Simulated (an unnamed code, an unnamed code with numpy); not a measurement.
# GeF2 (invented, CdI2 type): Seebeck coefficient, 600 K against p-type doping, fitted and tested on a withheld row

System: GeF2 (invented, CdI2 type), 1 Ge and 2 F in the cell, space group P-3m1. Cell as run: a = 3.526, b = 3.526, c = 3.842 Å, angles 90.0, 90.0, 120.0°, 3 atoms. From the study “Carriers in GeF2 (invented, CdI2 type)”.

Method: DFT LDA, scalar-relativistic, plane waves, PAW (unnamed code). Settings shared by all rows: cutoff 420 eV. Semilocal functionals usually give gaps that are too small, and light masses that are too light along with them. Spin–orbit coupling is left out, which can shift and split bands of the heavier elements. The structure was built on a prototype and is not known to exist; its stability against other structures was not tested.

Boltzmann transport in rigid bands with a constant relaxation time, without phonon drag. Mean of the diagonal.

The table, with one value held back:

```csv
p-type doping (cm⁻³),"Seebeck coefficient, 600 K (μV/K)"
1.000e17,?
1.000e18,732.2
3.000e18,637.5
1.000e19,534.0
3.000e19,439.8
1.000e20,337.8
3.000e20,247.8
1.000e21,158.2
```

**Question.** Choose a law, fit it, and give the withheld Seebeck coefficient, 600 K (p-type doping = 1.000e17 cm⁻³).

**Law.** For a non-degenerate semiconductor the Seebeck coefficient moves by (k/e) ln 10 = 198 μV/K for each decade of carriers, a straight line in log10 n. Only rows with |S| over 200 μV/K (a picked bound, near the onset of degeneracy) and past any maximum of |S| are used. In symbols, S = c0 + c1 log10 n, with Seebeck coefficient, 600 K in μV/K.

**Fit.** Least squares on 6 rows: the means are 19.2385 for log10 n and 488.183 for the value; the sums about the means are Sxx = 4.34129 and Sxy = -850.618. So c1 = Sxy/Sxx = -195.936 and c0 = 488.183 − c1 × 19.2385 = 4257.71.

```
p-type doping (cm⁻³)  log10 n  computed     fit  computed − fit
            1.000e18       18     732.2  730.86            1.34
            3.000e18   18.477     637.5  637.40            0.10
            1.000e19       19     534.0  534.93           -0.93
            3.000e19   19.477     439.8  441.46           -1.66
            1.000e20       20     337.8  338.99           -1.19
            3.000e20   20.477     247.8  245.53            2.27
```

The slope is -196 μV/K a decade, 99 % of the non-degenerate 198.

**Prediction.** At p-type doping = 1.000e17 cm⁻³, log10 n = 17, so the law predicts 926.80 μV/K. The computed value is 930.6 μV/K, 3.80 above the prediction (0.4 % of it). The row lies beyond the fitted rows, so this is an extrapolation. The miss is 2.7 times the rms residual of the fit, 1.41.

Wall times in the study that this comes from, which may hold more runs than are used here (unnamed code, LDA, GeF2, 3 atoms, cutoff 420 eV), all on 1 × NVIDIA GB200 (shared by up to 2 runs) with 16 threads of Arm Neoverse V2, shared host:

| run | k-mesh | dense mesh | runs | wall time |
| --- | --- | --- | --- | --- |
| SCF | 9×9×4 | – | 1 | 1.3 s |
| cell relaxation | 9×9×4 | – | 1 | 7 s |
| cell relaxation | 9×9×8 | – | 2 | 3.9 to 4.9 s each |
| SCF, dense-mesh levels and bands, from a saved state | 9×9×8 | 18×18×12 | 1 | 2.1 s |
| SCF and states at listed k-points, from a saved state | 9×9×8 | – | 1 | 1.7 s |

Each time is that of one step. Some steps read the files of earlier runs, which need not all be listed here.

[Launcher and loader lines and one remark on files are left out of these logs.]

[Logs are printed without paths, hosts, clocks, repeated set-up lines and the standing remarks that a program may print on its own settings, such as how far it seeks lower states.]

[Hosts, paths, dates, database ids (printed as entryN), source tags and the programs' standing remarks are cut or masked in the printed files.]
